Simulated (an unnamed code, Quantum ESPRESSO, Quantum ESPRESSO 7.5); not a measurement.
# Ballistic transmission: 1 layers of LiF(001) between Ag(100) leads

How well does the junction conduct in the ballistic limit? It is: 1 layers of LiF(001) between Ag(100) leads.

Main program and level: Quantum ESPRESSO 7.5; plane-wave DFT, PBEsol, GBRV ultrasoft pseudopotentials (cross-check by the unnamed code with PAW datasets).

## Step 1: The starting structure

The cell holds 19 atoms: 17 Ag, 1 F and 1 Li. Cell: a = 2.934 Å, b = 2.934 Å, c = 38.400 Å, α = 90.0°, β = 90.0°, γ = 90.0°. It derives from LiF. Regions: left lead, 8 atoms (8 Ag); channel, 3 atoms (1 F, 1 Li and 1 Ag); right lead, 8 atoms (8 Ag). The structure is stacked along c, and the current runs across the ab planes.

This run has no spin polarisation although its electron count is odd. A spin-polarised state was not tried and may lie lower.

## Step 2: SCF with pw.x

One periodic cell holds a stretch of lead, the junction and more lead; the atoms stay as built.

Contents of scf.in:

```
&control
  prefix = 'scf'
  outdir = './out'
  pseudo_dir = './pseudo'
  calculation = 'scf'
  tprnfor = .true.
/
&system
  ibrav = 0
  nat = 19
  ntyp = 3
  ecutwfc = 40
  ecutrho = 200
  occupations = 'smearing'
  smearing = 'mv'
  degauss = 0.01
/
&electrons
  conv_thr = 1e-07
  mixing_beta = 0.25
  electron_maxstep = 120
  mixing_mode = 'local-TF'
/
ATOMIC_SPECIES
  Ag  107.8682  ag_pbesol_v1.4.uspp.F.UPF
  F   18.9984  f_pbesol_v1.4.uspp.F.UPF
  Li  6.9400  li_pbesol_v1.4.uspp.F.UPF
CELL_PARAMETERS angstrom
  2.93449314192417 0.00000000000000 0.00000000000000
  0.00000000000000 2.93449314192417 0.00000000000000
  0.00000000000000 0.00000000000000 38.40000000000001
ATOMIC_POSITIONS crystal
  Ag  0.000000000000 0.000000000000 0.000000000000
  Ag  0.500000000000 0.500000000000 0.054036458333
  Ag  0.000000000000 0.000000000000 0.108072916667
  Ag  0.500000000000 0.500000000000 0.162109375000
  Ag  0.000000000000 0.000000000000 0.216145833333
  Ag  0.500000000000 0.500000000000 0.270182291667
  Ag  0.000000000000 0.000000000000 0.324218750000
  Ag  0.500000000000 0.500000000000 0.378255208333
  F   0.500000000000 0.500000000000 0.445963541667
  Li  0.000000000000 0.000000000000 0.445963541667
  Ag  0.500000000000 0.500000000000 0.513671875000
  Ag  0.000000000000 0.000000000000 0.567708333333
  Ag  0.500000000000 0.500000000000 0.621744791667
  Ag  0.000000000000 0.000000000000 0.675781250000
  Ag  0.500000000000 0.500000000000 0.729817708333
  Ag  0.000000000000 0.000000000000 0.783854166667
  Ag  0.500000000000 0.500000000000 0.837890625000
  Ag  0.000000000000 0.000000000000 0.891927083333
  Ag  0.500000000000 0.500000000000 0.945963541667
K_POINTS automatic
  8 8 1 0 0 0
```

Run with:

```sh
$ OMP_NUM_THREADS=1 mpirun -n 4 pw.x -nk 4 -in scf.in > scf.out
```

The program printed:

```text
Program PWSCF v.7.5 starts
[citation notice left out]

     Parallel version (MPI & OpenMP), running on       4 processor cores
     Number of MPI processes:                 4
     Threads/MPI process:                     1

     MPI processes distributed on     1 nodes
[...]
Current dimensions of program PWSCF are:
     Max number of different atomic species (ntypx) = 10
     Max number of k-points (npk) =  40000
     Max angular momentum in pseudopotentials (lmaxx) =  4
     Message from routine setup:
     using ibrav=0 with symmetry is DISCOURAGED, use correct ibrav instead

     K-points division:     npool     =       4
     Subspace diagonalization in iterative solution of the eigenvalue problem:
     a serial algorithm will be used

     G-vector sticks info
     --------------------
     sticks:   dense  smooth     PW     G-vecs:    dense   smooth      PW
     Sum         489     385    121               106775    76037   13557

     Using Slab Decomposition

     bravais-lattice index     =            0
     lattice parameter (alat)  =       5.5454  a.u.
     unit-cell volume          =    2231.4853 (a.u.)^3
     number of atoms/cell      =           19
     number of atomic types    =            3
     number of electrons       =       333.00
     number of Kohn-Sham states=          200
     kinetic-energy cutoff     =      40.0000  Ry
     charge density cutoff     =     200.0000  Ry
     scf convergence threshold =      1.0E-07
     mixing beta               =       0.2500
     number of iterations used =            8  local-TF  mixing
     Exchange-correlation= SLA  PW   PSX  PSC
                           (   1   4  10   8   0   0   0)

     celldm(1)=   5.545388  celldm(2)=   0.000000  celldm(3)=   0.000000
     celldm(4)=   0.000000  celldm(5)=   0.000000  celldm(6)=   0.000000

     crystal axes: (cart. coord. in units of alat)
               a(1) = (   1.000000   0.000000   0.000000 )
               a(2) = (   0.000000   1.000000   0.000000 )
               a(3) = (   0.000000   0.000000  13.085735 )

     reciprocal axes: (cart. coord. in units 2 pi/alat)
               b(1) = (  1.000000  0.000000  0.000000 )
               b(2) = (  0.000000  1.000000  0.000000 )
               b(3) = (  0.000000  0.000000  0.076419 )

     PseudoPot. # 1 for Ag read from file:
     ./pseudo/ag_pbesol_v1.4.uspp.F.UPF
     Pseudo is Ultrasoft + core correction, Zval = 19.0
     Generated by new atomic code, or converted to UPF format
     Using radial grid of  887 points,  6 beta functions with:
                l(1) =   0
                l(2) =   0
                l(3) =   1
                l(4) =   1
                l(5) =   2
                l(6) =   2
     Q(r) pseudized with  6 coefficients,  rinner =    1.300   1.300   1.300
                                                       1.300   1.300

     PseudoPot. # 2 for F  read from file:
     ./pseudo/f_pbesol_v1.4.uspp.F.UPF
     Pseudo is Ultrasoft, Zval =  7.0
     Generated by new atomic code, or converted to UPF format
     Using radial grid of  799 points,  4 beta functions with:
                l(1) =   0
                l(2) =   0
                l(3) =   1
                l(4) =   1
     Q(r) pseudized with  8 coefficients,  rinner =    0.950   0.950   0.950

     PseudoPot. # 3 for Li read from file:
     ./pseudo/li_pbesol_v1.4.uspp.F.UPF
     Pseudo is Ultrasoft, Zval =  3.0
     Generated by new atomic code, or converted to UPF format
     Using radial grid of  751 points,  5 beta functions with:
                l(1) =   0
                l(2) =   0
                l(3) =   0
                l(4) =   1
                l(5) =   1
     Q(r) pseudized with 10 coefficients,  rinner =    1.150   1.150   1.150

     atomic species   valence    mass     pseudopotential
     Ag               19.00   107.86820     Ag( 1.00)
     F                 7.00    18.99840     F ( 1.00)
     Li                3.00     6.94000     Li( 1.00)

      8 Sym. Ops. (no inversion) found

   Cartesian axes

     site n.     atom                  positions (alat units)
         1        Ag     tau(   1) = (   0.0000000   0.0000000   0.0000000  )
         2        Ag     tau(   2) = (   0.5000000   0.5000000   0.7071068  )
         3        Ag     tau(   3) = (   0.0000000   0.0000000   1.4142136  )
         4        Ag     tau(   4) = (   0.5000000   0.5000000   2.1213203  )
         5        Ag     tau(   5) = (   0.0000000   0.0000000   2.8284271  )
         6        Ag     tau(   6) = (   0.5000000   0.5000000   3.5355339  )
         7        Ag     tau(   7) = (   0.0000000   0.0000000   4.2426407  )
         8        Ag     tau(   8) = (   0.5000000   0.5000000   4.9497475  )
         9        F      tau(   9) = (   0.5000000   0.5000000   5.8357608  )
        10        Li     tau(  10) = (   0.0000000   0.0000000   5.8357608  )
        11        Ag     tau(  11) = (   0.5000000   0.5000000   6.7217741  )
        12        Ag     tau(  12) = (   0.0000000   0.0000000   7.4288809  )
        13        Ag     tau(  13) = (   0.5000000   0.5000000   8.1359877  )
        14        Ag     tau(  14) = (   0.0000000   0.0000000   8.8430944  )
        15        Ag     tau(  15) = (   0.5000000   0.5000000   9.5502012  )
        16        Ag     tau(  16) = (   0.0000000   0.0000000  10.2573080  )
        17        Ag     tau(  17) = (   0.5000000   0.5000000  10.9644148  )
        18        Ag     tau(  18) = (   0.0000000   0.0000000  11.6715216  )
        19        Ag     tau(  19) = (   0.5000000   0.5000000  12.3786284  )

     number of k points=    15  Marzari-Vanderbilt smearing, width (Ry)=  0.0100
                       cart. coord. in units 2pi/alat
        k(    1) = (   0.0000000   0.0000000   0.0000000), wk =   0.0312500
        k(    2) = (   0.0000000   0.1250000   0.0000000), wk =   0.1250000
        k(    3) = (   0.0000000   0.2500000   0.0000000), wk =   0.1250000
        k(    4) = (   0.0000000   0.3750000   0.0000000), wk =   0.1250000
        k(    5) = (   0.0000000  -0.5000000   0.0000000), wk =   0.0625000
        k(    6) = (   0.1250000   0.1250000   0.0000000), wk =   0.1250000
        k(    7) = (   0.1250000   0.2500000   0.0000000), wk =   0.2500000
        k(    8) = (   0.1250000   0.3750000   0.0000000), wk =   0.2500000
        k(    9) = (   0.1250000  -0.5000000   0.0000000), wk =   0.1250000
        k(   10) = (   0.2500000   0.2500000   0.0000000), wk =   0.1250000
[...]
k(   15) = (  -0.5000000  -0.5000000   0.0000000), wk =   0.0312500

[...]
-40.2557 -40.2473 -40.2392 -40.2304 -40.2245 -40.2212 -40.2212 -40.2190
   -40.2168 -40.2100 -40.2050 -40.2042 -40.2036 -40.2033 -40.2022 -40.1995
   -40.1968 -40.1962 -40.1961 -40.1956 -40.1918 -40.1918 -40.1911 -40.1911
   -40.1834 -40.1834 -40.1834 -40.1832 -40.1580 -40.1580 -40.1378 -40.1377
   -40.0796 -40.0795 -40.0782 -40.0781 -30.3445  -8.7058   8.7800   8.9302
     8.9860   8.9870   9.0316   9.0358   9.1082   9.1115   9.2020   9.2061
     9.3070   9.3239   9.4114   9.4353   9.5233   9.5709   9.6161   9.7300
     9.7365  10.1032  10.1148  10.1169  10.1673  10.1814  10.2177  10.2315
    10.2690  10.2728  10.3411  10.3780  10.4191  10.4236  10.4640  10.4776
    10.4800  10.4847  10.4862  10.5028  10.5075  10.5158  10.5167  10.5783
    10.5805  10.5924  10.6193  10.6574  10.6600  10.6733  10.7051  10.7414
    10.7484  10.7607  10.8495  10.8555  10.9108  10.9559  10.9719  10.9855
    11.0950  11.0953  11.1033  11.2113  11.2170  11.2294  11.2696  11.3205
    11.3832  11.4345  11.5464  11.5651  11.5879  11.6721  11.7167  11.7846
    11.7892  11.8445  11.8621  11.8724  11.8976  11.9208  11.9608  11.9766
    12.0420  12.0475  12.0958  12.1043  12.1291  12.1302  12.4040  12.4388
    12.4705  12.5121  12.5511  12.5662  12.7834  13.2929  13.8212  14.5159
    15.0979  15.8619  16.4116  16.9331  17.0318  17.0750  17.0925  18.0478
    18.5557  18.7135  18.7944  19.1225  19.3686  19.8058  19.8065  20.3324
    20.3656  20.9738  21.1625  21.5096  22.1224  22.6940  22.8014  23.4815
    23.6559  24.0249  24.4055  24.9427  25.4655  25.7760  26.3444  26.4185

          k = 0.0000-0.5000 0.0000 (  9512 PWs)   bands (ev):

   -76.7591 -76.7591 -76.7447 -76.7444 -76.7444 -76.7422 -76.7422 -76.7356
   -76.7356 -76.7331 -76.7331 -76.7296 -76.7296 -76.7034 -76.7034 -76.6016
   -76.6016 -40.3173 -40.3170 -40.3155 -40.3121 -40.3059 -40.3057 -40.2939
   -40.2887 -40.2870 -40.2850 -40.2775 -40.2762 -40.2744 -40.2705 -40.2693
   -40.2382 -40.2375 -40.2343 -40.2326 -40.2285 -40.2251 -40.2220 -40.2179
   -40.2178 -40.2084 -40.2072 -40.2024 -40.2023 -40.2021 -40.2018 -40.2016
   -40.2008 -40.2004 -40.1951 -40.1948 -40.1942 -40.1942 -40.1905 -40.1905
   -40.1867 -40.1867 -40.1852 -40.1851 -40.1586 -40.1585 -40.1462 -40.1460
   -40.0789 -40.0788 -40.0780 -40.0778 -30.3424  -8.6893   8.6079   8.9192
     8.9210   8.9556   8.9749   9.0400   9.0542   9.0587   9.1814   9.2157
     9.2892   9.3006   9.4727   9.4930   9.6266   9.6510   9.8117   9.8616
     9.9361  10.1385  10.1817  10.2206  10.2450  10.2471  10.2673  10.2959
    10.2997  10.3014  10.3104  10.3446  10.3543  10.3601  10.3817  10.3840
    10.3921  10.4072  10.4109  10.4117  10.4266  10.4480  10.4484  10.5070
    10.5138  10.5444  10.5832  10.5924  10.5976  10.6724  10.6813  10.7733
    10.7824  10.7878  10.7910  10.8940  10.9137  10.9167  10.9906  11.0468
    11.0602  11.0788  11.2859  11.2876  11.4114  11.4199  11.4529  11.5113
    11.5742  11.5745  11.6105  11.6997  11.7373  11.7791  11.7842  11.8156
    11.8290  11.8777  11.9284  11.9467  11.9769  12.0174  12.0240  12.0774
    12.0825  12.0842  12.1048  12.1128  12.1131  12.1521  14.4270  14.4289
    14.4430  14.4447  14.4729  14.4743  14.5120  14.5138  14.5425  14.5552
    14.5825  14.5933  14.6230  14.6444  14.6472  14.8124  15.0355  17.4342
    18.2075  18.4373  18.4854  18.7615  19.0455  19.1629  19.4187  19.8316
    20.3090  20.3430  20.7784  21.2420  21.6822  21.9589  22.2982  22.7915
    23.2443  23.7698  23.8338  24.4144  25.0541  25.4121  25.7833  26.1237

          k = 0.1250 0.1250 0.0000 (  9570 PWs)   bands (ev):

   -76.7639 -76.7639 -76.7528 -76.7482 -76.7477 -76.7460 -76.7418 -76.7395
   -76.7395 -76.7362 -76.7362 -76.7309 -76.7307 -76.7057 -76.7057 -76.6047
   -76.6047 -40.2995 -40.2986 -40.2932 -40.2814 -40.2750 -40.2678 -40.2626
   -40.2562 -40.2485 -40.2462 -40.2461 -40.2385 -40.2377 -40.2320 -40.2316
   -40.2274 -40.2273 -40.2259 -40.2206 -40.2194 -40.2180 -40.2175 -40.2157
   -40.2138 -40.2114 -40.2111 -40.2063 -40.2059 -40.2039 -40.2017 -40.2015
   -40.2005 -40.1992 -40.1880 -40.1869 -40.1863 -40.1849 -40.1840 -40.1823
   -40.1739 -40.1738 -40.1651 -40.1650 -40.1645 -40.1644 -40.0924 -40.0924
   -40.0922 -40.0922 -40.0796 -40.0795 -30.3526  -8.7665   8.1321   8.2005
     8.3694   8.4193   8.7182   8.7797   9.1398   9.2001   9.2469   9.2902
     9.3168   9.3191   9.3438   9.3897   9.4166   9.4478   9.4999   9.5043
     9.5782   9.5817   9.6142   9.6574   9.6720   9.7010   9.7638   9.7823
     9.8102   9.8633   9.9172   9.9515  10.0377  10.1071  10.1600  10.1893
    10.1900  10.1943  10.5012  10.5138  10.5257  10.5306  10.6072  10.6224
    10.6348  10.6365  10.6442  10.6448  10.6578  10.6682  10.6785  10.6796
    10.6849  10.7396  10.7942  10.8420  10.9334  10.9574  11.0171  11.1103
    11.1337  11.1402  11.1500  11.1828  11.1844  11.2094  11.2148  11.2232
    11.2562  11.2652  11.3522  11.3577  11.4118  11.4326  11.4524  11.4827
    11.4957  11.5387  11.5875  11.5879  11.6471  11.6849  11.7137  11.7606
    11.7694  11.8093  11.8156  11.8268  11.8350  11.8487  11.9000  11.9357
    12.0415  12.0535  12.1652  12.2515  12.2990  12.3802  12.5734  13.1527
    13.4849  14.3038  14.7450  15.7307  16.1745  17.2331  17.4605  18.0534
    21.6004  22.3276  22.6181  23.7609  23.7910  23.9002  23.9965  24.0843
    24.1148  24.2090  24.4182  24.5707  24.7202  24.7266  24.8938  25.0813
    25.1909  25.4842  25.4988  25.8482  26.1593  26.2697  26.3500  26.4144

[...]
the Fermi energy is    14.9933 ev

!    total energy              =   -5087.35322832 Ry
     estimated scf accuracy    <       0.00000002 Ry
     smearing contrib. (-TS)   =       0.00028695 Ry
     internal energy E=F+TS    =   -5087.35351526 Ry

     The total energy is F=E-TS. E is the sum of the following terms:
     one-electron contribution =   -3700.10046967 Ry
     hartree contribution      =    1995.66322338 Ry
     xc contribution           =    -499.95019585 Ry
     ewald contribution        =   -2882.96607311 Ry

     convergence has been achieved in  20 iterations

     Forces acting on atoms (cartesian axes, Ry/au):

     atom    1 type  1   force =     0.00000000    0.00000000   -0.00012205
     atom    2 type  1   force =     0.00000000    0.00000000    0.00080496
     atom    3 type  1   force =     0.00000000    0.00000000   -0.00120256
     atom    4 type  1   force =     0.00000000    0.00000000    0.00057467
     atom    5 type  1   force =     0.00000000    0.00000000    0.00058601
     atom    6 type  1   force =     0.00000000    0.00000000   -0.00078968
     atom    7 type  1   force =     0.00000000    0.00000000    0.00397679
     atom    8 type  1   force =     0.00000000    0.00000000   -0.02044328
     atom    9 type  2   force =     0.00000000    0.00000000   -0.00000083
     atom   10 type  3   force =     0.00000000    0.00000000    0.00000073
     atom   11 type  1   force =     0.00000000    0.00000000    0.02043545
     atom   12 type  1   force =     0.00000000    0.00000000   -0.00396583
     atom   13 type  1   force =     0.00000000    0.00000000    0.00078884
     atom   14 type  1   force =     0.00000000    0.00000000   -0.00058651
     atom   15 type  1   force =     0.00000000    0.00000000   -0.00056937
     atom   16 type  1   force =     0.00000000    0.00000000    0.00119381
     atom   17 type  1   force =     0.00000000    0.00000000   -0.00079473
     atom   18 type  1   force =     0.00000000    0.00000000    0.00010750
     atom   19 type  1   force =     0.00000000    0.00000000    0.00000607

     Total force =     0.029561     Total SCF correction =     0.000926

[...]
=------------------------------------------------------------------------------=
   JOB DONE.
=------------------------------------------------------------------------------=
```

Elapsed: 8.4 min, on 4 MPI ranks of Arm Neoverse V1, shared host; peak memory 1.9 GiB.

Numbers from this step:

- free energy: -69216.9668 eV
- Fermi energy: 14.99 eV

The program's own clock; routines nest. Time by routine:

| routine | wall time (s) | calls |
| --- | --- | --- |
| PWSCF | 504.6 | 1 |
| electrons | 490.6 | 1 |
| c_bands | 435.6 | 20 |
| cegterg | 407.3 | 80 |
| h_psi | 190.7 | 302 |
| fftw | 126.4 | 84324 |
| vloc_psi | 110.3 | 302 |
| calbec | 61.29 | 398 |
| sum_band | 48.64 | 20 |
| h_psi:calbec | 39.4 | 302 |
| add_vuspsi | 38.96 | 302 |
| s_psi | 38.9 | 302 |
| cdiaghg | 17.62 | 298 |
| init_run | 9.51 | 1 |

The run needed 20 iterations to bring the estimated error under 1e-07 Ry; the largest force on any atom, held or free, is 0.53 eV/Å.

[end of part 1 of 4]

[Logs are printed without paths, hosts, clocks, repeated set-up lines and the standing remarks that a program may print on its own settings, such as how far it seeks lower states.]

[Hosts, paths, dates, database ids (printed as entryN), source tags and the programs' standing remarks are cut or masked in the printed files.]

[Maps of the electrostatic potential energy from the unnamed code leave out the sawtooth potential of an applied field or a dipole correction, so their vacuum need not be flat; planar profiles and work functions include it.]
